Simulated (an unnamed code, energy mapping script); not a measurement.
# LaGdBr2O2 monolayer: energy mapping under LDA+U (1.5 eV), part 2 of 3

How strongly do the moments of LaGdBr2O2 monolayer couple under LDA+U (1.5 eV)? The plan is to run several orders and fit a Heisenberg model.

LDA with U = 1.5 eV on Gd f, ortho-atomic projectors; plane waves, U on orthogonalised atomic orbitals unless named otherwise, collinear spin, no spin–orbit coupling.

So far. Step 4 (Run 1 (parallel; cell A, 12 atoms)): The run ends ferromagnetic.

## Step 5: Order 2: compensated +−, cell A of 12 atoms

This order reverses 2 of the 4 neighbours at 4.04 Å and 4 of the 4 neighbours at 5.71 Å, counted for an average magnetic atom.

input.yaml

```yaml
crystal:
  lattice:
    - [4.034636, 0.0, 0.0]
    - [0.0, 8.069272, 0.0]
    - [0.0, 0.0, 20.620559]
  atoms:
    - { symbol: La, position: [0.0, 0.0, 0.44147] }
    - { symbol: La, position: [0.0, 0.5, 0.44147] }
    - { symbol: Gd, position: [0.5, 0.25, 0.557087], spin: 7.0 }
    - { symbol: Gd, position: [0.5, 0.75, 0.557087], spin: -7.0 }
    - { symbol: Br, position: [0.5, 0.25, 0.363715] }
    - { symbol: Br, position: [0.5, 0.75, 0.363715] }
    - { symbol: O, position: [0.5, 0.0, 0.502741] }
    - { symbol: O, position: [0.5, 0.5, 0.502741] }
    - { symbol: O, position: [0.0, 0.25, 0.502741] }
    - { symbol: O, position: [0.0, 0.75, 0.502741] }
    - { symbol: Br, position: [0.0, 0.0, 0.636285] }
    - { symbol: Br, position: [0.0, 0.5, 0.636285] }
magnetization:
  spin_polarized: true
kpoints:
  mp_grid: { grid: [7, 4, 1] }
hamiltonian:
  xc: lda
  hubbard:
    sites:
      - { species: Gd, l: f, u_eff: 1.5 }
      - { site: 2, l: f, u_eff: 1.5, starting_ns: [{ spin: up, occupation_matrix: gd2_major }, { spin: down, occupation_matrix: gd2_minor }] }
      - { site: 3, l: f, u_eff: 1.5, starting_ns: [{ spin: up, occupation_matrix: gd2_minor }, { spin: down, occupation_matrix: gd2_major }] }
    projectors: ortho-atomic
    occupation_matrices:
      gd2_major:
        matrix:
          - [0.999, 0.0, 0.0, 0.0, 0.0, 0.0, 0.0]
          - [0.0, 0.999, 0.0, 0.0, 0.0, 0.0, 0.0]
          - [0.0, 0.0, 0.999, 0.0, 0.0, 0.0, 0.0]
          - [0.0, 0.0, 0.0, 0.998, 0.0, 0.0, 0.0]
          - [0.0, 0.0, 0.0, 0.0, 0.999, 0.0, 0.0]
          - [0.0, 0.0, 0.0, 0.0, 0.0, 0.999, 0.0]
          - [0.0, 0.0, 0.0, 0.0, 0.0, 0.0, 0.999]
      gd2_minor:
        matrix:
          - [0.014, 0.0, 0.0, 0.0, 0.0, 0.0, 0.0]
          - [0.0, 0.009, 0.0, 0.0, 0.0, -0.003, 0.0]
          - [0.0, 0.0, 0.009, 0.0, 0.0, 0.0, 0.003]
          - [0.0, 0.0, 0.0, 0.028, 0.0, 0.0, 0.0]
          - [0.0, 0.0, 0.0, 0.0, 0.016, 0.0, 0.0]
          - [0.0, -0.003, 0.0, 0.0, 0.0, 0.019, 0.0]
          - [0.0, 0.0, 0.003, 0.0, 0.0, 0.0, 0.019]
scf:
  occupations: { method: fermi_dirac, width: 0.05 }
output:
  eigenvalues: true
  write_density: true
  write_potential: true
  elf: true
  volumetric_format: npy
```

On the command line:

```bash
> dft run input.yaml --threads 4 --pin off --max-ram 8192MiB --backend cpu --events-out ev --progress --plain --runs-dir out
```

Numbers of over 12 decimals in the logs are rounded to 6 here.

What it wrote:

```text
[...]
Crystal: 12 atoms, lattice volume = 671.335 Å³
Basis set: ecut = 420 eV, 13119 PW (Γ)
Bands: 75, of which v1, the nominal top of the filled ones, is band 55 counted from 1 (54 counted from 0)
Symmetry: 4 space group operations
[...]
k-points: 12 of 28
[...]
Starting moments: Σ|m| = 14 μB on 2 of 12 sites
Starting magnetic order: antiferromagnet; a translation exchanges its spin sublattices: spin-degenerate at every k-point
[...]
SCF iter   1: F=—  HF=-43439.689919 eV  |F-HF|=—  |Δ(HF+E_count)|=         —  Δρ=3.60e-2 (↑3.60e-2 ↓3.60e-2)  dr2=4.66e1  dr2_m=7.85e-1  M=0.000 μB ∫|m|=14.093 μB  β_m=1.00  ethr=3.10e-3  ⟨swp⟩=8.3  Hψ=3870  notcnv=0
[...]
SCF iter  15: F=-43427.272900 eV  HF=-43427.272900 eV  |F-HF|=1.46e-10  |Δ(HF+E_count)|=  6.26e-10  Δρ=1.34e-7 (↑1.34e-7 ↓1.34e-7)  dr2=4.08e-10  dr2_m=3.68e-11  M=0.000 μB ∫|m|=14.076 μB  ethr=3.09e-12  ⟨swp⟩=2.2  Hψ=2549  notcnv=0
SCF 1 converged in 15 iterations: F = -43427.272900 eV  dr2 = 4.08e-10
[...]
SCF converged after 15 iterations
Magnetization: 0.0000 μB (55.0000 up, 55.0000 down)
Absolute magnetization: 14.0776 μB (∫|ρ↑−ρ↓|, with the PAW one-centre terms)
[...]
Per-site moments (μB) at R_I (Å): [(4.505146417284852e-17, 0.981876), (1.7112197199654931e-16, 0.981876), (6.815488, 0.951921), (-6.815488, 0.951921), (0.000701303, 1.349946), (-0.000701303, 1.349946), (6.53028328437189e-17, 0.951921), (-8.20605321552101e-18, 0.951921), (-0.00137363, 0.951921), (0.00137363, 0.951921), (9.055117839851893e-17, 1.356001), (-2.7629692139648963e-16, 1.356001)]
Free energy (F): -43427.272900 eV
[...]
Internal energy: -43427.272900 eV  (E = F + TS)
E sigma→0 (E₀):  -43427.272900 eV
Fermi energy:    -0.257445 eV
[...]
--- Specified on-site occupations, and those of the state reported ---
  electrons in the specified blocks: 14.2120 specified, 14.2131 found
[...]
--- Band table (eV; the first three rows and the last of 24) ---
  k-point 0 ↑: bands = [... 51 lower, -1.9945, -1.9908, -1.8652, -1.8638, 1.4349, 1.4701, 1.4755, 1.4789, ... 16 higher]
  k-point 1 ↑: bands = [... 51 lower, -2.0786, -1.9762, -1.9458, -1.8852, 1.4444, 1.4671, 1.4738, 1.4781, ... 16 higher]
  k-point 2 ↑: bands = [... 51 lower, -1.9861, -1.9560, -1.9405, -1.9094, 1.4502, 1.4632, 1.4734, 1.4778, ... 16 higher]
  k-point 11 ↓: bands = [... 51 lower, -2.4641, -2.3333, -2.0486, -2.0067, 1.4411, 1.4698, 1.4872, 1.5393, ... 16 higher]
Occupation matrices written to <dir>
```

Wall time 44 s (4 threads of Arm Neoverse V1, shared host); peak memory 2.4 GiB.

Spin moment in the sphere by atom:

| atom | spin moment in the sphere (μB) |
| --- | --- |
| La1 | 0.00 |
| La2 | 0.00 |
| Gd3 | 6.82 |
| Gd4 | -6.82 |
| Br5 | 0.00 |
| Br6 | 0.00 |
| O7 | 0.00 |
| O8 | 0.00 |
| O9 | 0.00 |
| O10 | 0.00 |
| Br11 | 0.00 |
| Br12 | 0.00 |

The run ends antiferromagnetic, 0.76 meV a magnetic atom below the parallel order of its cell.

Spin density in the cb plane at fractional x = 0.000, with atoms of La and O and Br within 0.2 Å of it.

Ten even steps from '0' (-0.99 × 1e-2 e/Å³) to '9' (1.03 × 1e-2 e/Å³), each cell a mean:
```
44444444444444444444444445565444444444444444
44444444444444444444444445565444444444444444
44444444444444444444444444555444444444444444
44444444444444444443234444444444444444444444
44444444444444444442056444444444444444444444
44444444444444444442198544444444444444444444
44444444444444444443035444444444444444444444
44444444444444444444444444444444444444444444
44444444444444444444444444555444444444444444
44444444444444444444444445565444444444444444
44444444444444444444444444554444444444444444
44444444444444444444444444434554444444444444
44444444444444445444444444434454444444444444
44444444444444445555554554444444444444444444
44444444444444444555654555554444444444444444
44444444444444444556942455555444444444444444
44444444444444444556811455555444444444444444
44444444444444444556864455555444444444444444
44444444444444445555554555444444444444444444
44444444444444445455544444444454444444444444
44444444444444444444444444434554444444444444
44444444444444444444444444444544444444444444
```
Columns run along c (16.0 Å, from fractional 0.14 to 0.92 of the cell), rows up along b (8.1 Å). Atoms in or near the plane, at fractional coordinates: La at (0.44, 0.00), La at (0.44, 0.50), O at (0.50, 0.25), O at (0.50, 0.75), Br at (0.64, 0.00), Br at (0.64, 0.50).

ELF in the cb plane at fractional x = 0.000, with atoms of La and O and Br within 0.2 Å of it. It is the smooth field of the valence electrons, not physical close to the nuclei.

Values, 12 rows by 16 columns, each cell a mean:
```
0.00 0.00 0.00 0.00 0.04 0.66 0.57 0.42 0.11 0.73 0.48 0.81 0.31 0.02 0.00 0.00
0.00 0.00 0.00 0.01 0.02 0.26 0.48 0.49 0.29 0.49 0.78 0.56 0.13 0.01 0.00 0.00
0.00 0.00 0.00 0.01 0.03 0.04 0.33 0.67 0.59 0.10 0.18 0.07 0.01 0.00 0.00 0.00
0.00 0.00 0.00 0.01 0.03 0.05 0.28 0.72 0.54 0.18 0.36 0.18 0.03 0.00 0.00 0.00
0.00 0.00 0.00 0.01 0.02 0.41 0.65 0.37 0.19 0.60 0.82 0.67 0.19 0.01 0.00 0.00
0.00 0.00 0.00 0.00 0.05 0.68 0.39 0.49 0.13 0.73 0.28 0.83 0.33 0.03 0.00 0.00
0.00 0.00 0.00 0.00 0.04 0.66 0.57 0.42 0.11 0.74 0.48 0.81 0.31 0.02 0.00 0.00
0.00 0.00 0.00 0.01 0.02 0.26 0.48 0.49 0.30 0.48 0.77 0.56 0.13 0.01 0.00 0.00
0.00 0.00 0.00 0.01 0.03 0.04 0.33 0.67 0.59 0.11 0.18 0.08 0.01 0.00 0.00 0.00
0.00 0.00 0.00 0.01 0.03 0.05 0.28 0.72 0.54 0.18 0.36 0.18 0.02 0.00 0.00 0.00
0.00 0.00 0.00 0.01 0.02 0.42 0.65 0.37 0.19 0.60 0.82 0.68 0.19 0.01 0.00 0.00
0.00 0.00 0.00 0.00 0.05 0.68 0.39 0.49 0.13 0.73 0.29 0.83 0.33 0.03 0.00 0.00
```
Columns run along c (16.0 Å, from fractional 0.14 to 0.92 of the cell), rows up along b (8.1 Å). Atoms in or near the plane, at fractional coordinates: La at (0.44, 0.00), La at (0.44, 0.50), O at (0.50, 0.25), O at (0.50, 0.75), Br at (0.64, 0.00), Br at (0.64, 0.50).

## Step 6: Parallel start in cell B (12 atoms)

A new cell needs its own zero of energy.

This run holds the same structure in another cell (a 4.035 → 5.706 Å, γ 90.0 → 45.0°).

Changes to input.yaml since step 5:

```diff
@@ -2,3 +2,3 @@
   lattice:
-    - [4.034636, 0.0, 0.0]
+    - [4.034636, 4.034636, 0.0]
     - [0.0, 8.069272, 0.0]
@@ -8,8 +8,8 @@
     - { symbol: La, position: [0.0, 0.5, 0.44147] }
-    - { symbol: Gd, position: [0.5, 0.25, 0.557087], spin: 7.0 }
-    - { symbol: Gd, position: [0.5, 0.75, 0.557087], spin: -7.0 }
-    - { symbol: Br, position: [0.5, 0.25, 0.363715] }
-    - { symbol: Br, position: [0.5, 0.75, 0.363715] }
-    - { symbol: O, position: [0.5, 0.0, 0.502741] }
-    - { symbol: O, position: [0.5, 0.5, 0.502741] }
+    - { symbol: Gd, position: [0.5, 0.0, 0.557087], spin: 7.0 }
+    - { symbol: Gd, position: [0.5, 0.5, 0.557087], spin: 7.0 }
+    - { symbol: Br, position: [0.5, 0.0, 0.363715] }
+    - { symbol: Br, position: [0.5, 0.5, 0.363715] }
+    - { symbol: O, position: [0.5, 0.75, 0.502741] }
+    - { symbol: O, position: [0.5, 0.25, 0.502741] }
     - { symbol: O, position: [0.0, 0.25, 0.502741] }
@@ -21,3 +21,3 @@
 kpoints:
-  mp_grid: { grid: [7, 4, 1] }
+  mp_grid: { grid: [7, 7, 1] }
 hamiltonian:
@@ -28,3 +28,3 @@
       - { site: 2, l: f, u_eff: 1.5, starting_ns: [{ spin: up, occupation_matrix: gd2_major }, { spin: down, occupation_matrix: gd2_minor }] }
-      - { site: 3, l: f, u_eff: 1.5, starting_ns: [{ spin: up, occupation_matrix: gd2_minor }, { spin: down, occupation_matrix: gd2_major }] }
+      - { site: 3, l: f, u_eff: 1.5, starting_ns: [{ spin: up, occupation_matrix: gd2_major }, { spin: down, occupation_matrix: gd2_minor }] }
     projectors: ortho-atomic
@@ -53,5 +53 @@
   eigenvalues: true
-  write_density: true
-  write_potential: true
-  elf: true
-  volumetric_format: npy
```

What it wrote:

```text
[...]
Crystal: 12 atoms, lattice volume = 671.335 Å³
Basis set: ecut = 420 eV, 13177 PW (Γ)
Bands: 75, of which v1, the nominal top of the filled ones, is band 55 counted from 1 (54 counted from 0)
Symmetry: 16 space group operations
[...]
k-points: 10 of 49
[...]
Starting moments: Σ|m| = 14 μB on 2 of 12 sites
[...]
k-point 1 ↑: bands = [... 51 lower, -2.8965, -2.6997, -2.6419, -2.5469, -2.4880, -2.3650, -2.3631, -2.0092, ... 16 higher]
  k-point 2 ↑: bands = [... 51 lower, -2.9756, -2.7370, -2.7005, -2.6843, -2.5198, -2.4618, -2.2655, -2.2226, ... 16 higher]
  k-point 9 ↓: bands = [... 51 lower, 1.4543, 1.4670, 1.4757, 1.5338, 1.5342, 1.5442, 1.5504, 1.5507, ... 16 higher]
Occupation matrices written to <dir>
[key lines of the parts left out:]
SCF converged after 15 iterations
Magnetization: 14.0000 μB (62.0000 up, 48.0000 down)
Free energy (F): -43427.271165 eV
Fermi energy:    -0.264631 eV
```

Wall time 57 s (4 threads); peak memory 2 GiB.

The run ends ferromagnetic. For each magnetic atom its energy differs from the parallel run of the first cell by 0.10 meV, an error that one common reference would have brought in.

## Step 7: Order 4: compensated +−, cell B of 12 atoms

This order reverses 4 of the 4 neighbours at 4.04 Å and 0 of the 4 neighbours at 5.71 Å, counted for an average magnetic atom.

Changes to input.yaml since step 6:

```diff
@@ -9,3 +9,3 @@
     - { symbol: Gd, position: [0.5, 0.0, 0.557087], spin: 7.0 }
-    - { symbol: Gd, position: [0.5, 0.5, 0.557087], spin: 7.0 }
+    - { symbol: Gd, position: [0.5, 0.5, 0.557087], spin: -7.0 }
     - { symbol: Br, position: [0.5, 0.0, 0.363715] }
@@ -28,3 +28,3 @@
       - { site: 2, l: f, u_eff: 1.5, starting_ns: [{ spin: up, occupation_matrix: gd2_major }, { spin: down, occupation_matrix: gd2_minor }] }
-      - { site: 3, l: f, u_eff: 1.5, starting_ns: [{ spin: up, occupation_matrix: gd2_major }, { spin: down, occupation_matrix: gd2_minor }] }
+      - { site: 3, l: f, u_eff: 1.5, starting_ns: [{ spin: up, occupation_matrix: gd2_minor }, { spin: down, occupation_matrix: gd2_major }] }
     projectors: ortho-atomic
```

What it wrote:

```text
[...]
Crystal: 12 atoms, lattice volume = 671.335 Å³
Basis set: ecut = 420 eV, 13177 PW (Γ)
Bands: 75, of which v1, the nominal top of the filled ones, is band 55 counted from 1 (54 counted from 0)
Symmetry: 8 space group operations
[...]
k-points: 10 of 49
[...]
Starting moments: Σ|m| = 14 μB on 2 of 12 sites
[...]
k-point 1 ↑: bands = [... 51 lower, -2.0192, -1.9534, -1.9506, -1.9154, 1.4499, 1.4807, 1.4842, 1.5071, ... 16 higher]
  k-point 2 ↑: bands = [... 51 lower, -2.2661, -2.0333, -1.9673, -1.9307, 1.4527, 1.4803, 1.4823, 1.5124, ... 16 higher]
  k-point 9 ↓: bands = [... 51 lower, -2.2123, -2.1615, -2.0693, -1.9650, 1.4448, 1.4711, 1.4721, 1.5224, ... 16 higher]
Occupation matrices written to <dir>
[key lines of the parts left out:]
SCF converged after 15 iterations
Magnetization: 0.0000 μB (55.0000 up, 55.0000 down)
Free energy (F): -43427.273913 eV
Fermi energy:    -0.256774 eV
```

Elapsed: 31 s, on 4 threads; peak memory 1.9 GiB.

The run ends antiferromagnetic, 1.37 meV a magnetic atom below the parallel order of its cell.

## Step 8: Run 5 (parallel; cell C, 18 atoms)

The parallel order again, as the reference for this cell.

input.yaml

```yaml
crystal:
  lattice:
    - [4.034636, 4.034636, 0.0]
    - [0.0, 12.103908, 0.0]
    - [0.0, 0.0, 20.620559]
  atoms:
    - { symbol: La, position: [0.0, 0.0, 0.44147] }
    - { symbol: La, position: [0.0, 0.333333333, 0.44147] }
    - { symbol: La, position: [0.0, 0.666666667, 0.44147] }
    - { symbol: Gd, position: [0.5, 0.0, 0.557087], spin: 7.0 }
    - { symbol: Gd, position: [0.5, 0.333333333, 0.557087], spin: 7.0 }
    - { symbol: Gd, position: [0.5, 0.666666667, 0.557087], spin: 7.0 }
    - { symbol: Br, position: [0.5, 0.0, 0.363715] }
    - { symbol: Br, position: [0.5, 0.333333333, 0.363715] }
    - { symbol: Br, position: [0.5, 0.666666667, 0.363715] }
    - { symbol: O, position: [0.5, 0.833333333, 0.502741] }
    - { symbol: O, position: [0.5, 0.166666667, 0.502741] }
    - { symbol: O, position: [0.5, 0.5, 0.502741] }
    - { symbol: O, position: [0.0, 0.166666667, 0.502741] }
    - { symbol: O, position: [0.0, 0.5, 0.502741] }
    - { symbol: O, position: [0.0, 0.833333333, 0.502741] }
    - { symbol: Br, position: [0.0, 0.0, 0.636285] }
    - { symbol: Br, position: [0.0, 0.333333333, 0.636285] }
    - { symbol: Br, position: [0.0, 0.666666667, 0.636285] }
magnetization:
  spin_polarized: true
kpoints:
  mp_grid: { grid: [7, 7, 1] }
hamiltonian:
  xc: lda
  hubbard:
    sites:
      - { species: Gd, l: f, u_eff: 1.5 }
      - { site: 3, l: f, u_eff: 1.5, starting_ns: [{ spin: up, occupation_matrix: gd2_major }, { spin: down, occupation_matrix: gd2_minor }] }
      - { site: 4, l: f, u_eff: 1.5, starting_ns: [{ spin: up, occupation_matrix: gd2_major }, { spin: down, occupation_matrix: gd2_minor }] }
      - { site: 5, l: f, u_eff: 1.5, starting_ns: [{ spin: up, occupation_matrix: gd2_major }, { spin: down, occupation_matrix: gd2_minor }] }
    projectors: ortho-atomic
    occupation_matrices:
      gd2_major:
        matrix:
          - [0.999, 0.0, 0.0, 0.0, 0.0, 0.0, 0.0]
          - [0.0, 0.999, 0.0, 0.0, 0.0, 0.0, 0.0]
          - [0.0, 0.0, 0.999, 0.0, 0.0, 0.0, 0.0]
          - [0.0, 0.0, 0.0, 0.998, 0.0, 0.0, 0.0]
          - [0.0, 0.0, 0.0, 0.0, 0.999, 0.0, 0.0]
          - [0.0, 0.0, 0.0, 0.0, 0.0, 0.999, 0.0]
          - [0.0, 0.0, 0.0, 0.0, 0.0, 0.0, 0.999]
      gd2_minor:
        matrix:
          - [0.014, 0.0, 0.0, 0.0, 0.0, 0.0, 0.0]
          - [0.0, 0.009, 0.0, 0.0, 0.0, -0.003, 0.0]
          - [0.0, 0.0, 0.009, 0.0, 0.0, 0.0, 0.003]
          - [0.0, 0.0, 0.0, 0.028, 0.0, 0.0, 0.0]
          - [0.0, 0.0, 0.0, 0.0, 0.016, 0.0, 0.0]
          - [0.0, -0.003, 0.0, 0.0, 0.0, 0.019, 0.0]
          - [0.0, 0.0, 0.003, 0.0, 0.0, 0.0, 0.019]
scf:
  occupations: { method: fermi_dirac, width: 0.05 }
output:
  eigenvalues: true
```

What it wrote:

```text
[...]
Crystal: 18 atoms, lattice volume = 1007.002 Å³
Basis set: ecut = 420 eV, 19673 PW (Γ)
Bands: 112, of which v1, the nominal top of the filled ones, is band 83 counted from 1 (82 counted from 0)
Symmetry: 12 space group operations
[...]
k-points: 16 of 49
[...]
Starting moments: Σ|m| = 21 μB on 3 of 18 sites
[...]
k-point 1 ↑: bands = [... 79 lower, -2.7248, -2.6761, -2.6514, -2.5498, -2.4017, -2.3684, -2.3379, -2.2634, ... 25 higher]
  k-point 2 ↑: bands = [... 79 lower, -2.6997, -2.6419, -2.5937, -2.5805, -2.5469, -2.3940, -2.3650, -2.3175, ... 25 higher]
  k-point 15 ↓: bands = [... 79 lower, 1.4811, 1.4902, 1.5007, 1.5335, 1.5425, 1.5425, 1.5486, 1.5504, ... 25 higher]
Occupation matrices written to <dir>
[key lines of the parts left out:]
SCF converged after 15 iterations
Magnetization: 21.0000 μB (93.0000 up, 72.0000 down)
Free energy (F): -65140.906843 eV
Fermi energy:    -0.264778 eV
```

Elapsed: 4 min, on 4 threads; peak memory 4.7 GiB; 15 min of CPU time.

The run ends ferromagnetic. For each magnetic atom its energy differs from the parallel run of the first cell by 0.07 meV, an error that one common reference would have brought in.

## Step 9: Run 6 (uncompensated ++−; cell C, 18 atoms)

This order reverses 2.67 of the 4 neighbours at 4.04 Å and 1.33 of the 4 neighbours at 5.71 Å, counted for an average magnetic atom.

Changes to input.yaml since step 8:

```diff
@@ -11,3 +11,3 @@
     - { symbol: Gd, position: [0.5, 0.333333333, 0.557087], spin: 7.0 }
-    - { symbol: Gd, position: [0.5, 0.666666667, 0.557087], spin: 7.0 }
+    - { symbol: Gd, position: [0.5, 0.666666667, 0.557087], spin: -7.0 }
     - { symbol: Br, position: [0.5, 0.0, 0.363715] }
@@ -35,3 +35,3 @@
       - { site: 4, l: f, u_eff: 1.5, starting_ns: [{ spin: up, occupation_matrix: gd2_major }, { spin: down, occupation_matrix: gd2_minor }] }
-      - { site: 5, l: f, u_eff: 1.5, starting_ns: [{ spin: up, occupation_matrix: gd2_major }, { spin: down, occupation_matrix: gd2_minor }] }
+      - { site: 5, l: f, u_eff: 1.5, starting_ns: [{ spin: up, occupation_matrix: gd2_minor }, { spin: down, occupation_matrix: gd2_major }] }
     projectors: ortho-atomic
```

What it wrote:

```text
[...]
Crystal: 18 atoms, lattice volume = 1007.002 Å³
Basis set: ecut = 420 eV, 19673 PW (Γ)
Bands: 112, of which v1, the nominal top of the filled ones, is band 83 counted from 1 (82 counted from 0)
Symmetry: 4 space group operations
[...]
k-points: 16 of 49
[...]
Starting moments: Σ|m| = 21 μB on 3 of 18 sites
[...]
k-point 1 ↑: bands = [... 79 lower, -2.2861, -2.1718, -1.9993, -1.9578, -1.9435, -1.9333, -1.8851, 1.4550, ... 25 higher]
  k-point 2 ↑: bands = [... 79 lower, -2.3332, -2.1380, -2.1084, -1.9848, -1.9448, -1.9392, -1.9276, 1.4550, ... 25 higher]
  k-point 15 ↓: bands = [... 79 lower, 1.4321, 1.4438, 1.4613, 1.4657, 1.4756, 1.4802, 1.5119, 1.5358, ... 25 higher]
Occupation matrices written to <dir>
[key lines of the parts left out:]
SCF converged after 15 iterations
Magnetization: 7.0000 μB (86.0000 up, 79.0000 down)
Free energy (F): -65140.909677 eV
Fermi energy:    -0.259572 eV
```

The job ended after 3.8 min (4 threads; peak memory 4.8 GiB).

The run ends ferrimagnetic, 0.94 meV a magnetic atom below the parallel order of its cell.

(Continued in part 3 of 3.)

[Logs and program files are shortened in this print: banners, set-up blocks, solver, clock and traceback lines can be left out without a mark of their own.]

[Logs are printed without paths, hosts, clocks, repeated set-up lines and the standing remarks that a program may print on its own settings, such as how far it seeks lower states.]

[Hosts, paths, dates, database ids (printed as entryN), source tags and the programs' standing remarks are cut or masked in the printed files.]

[Where a cell is said to come from a database of computed structures, the database is the Materials Project.]
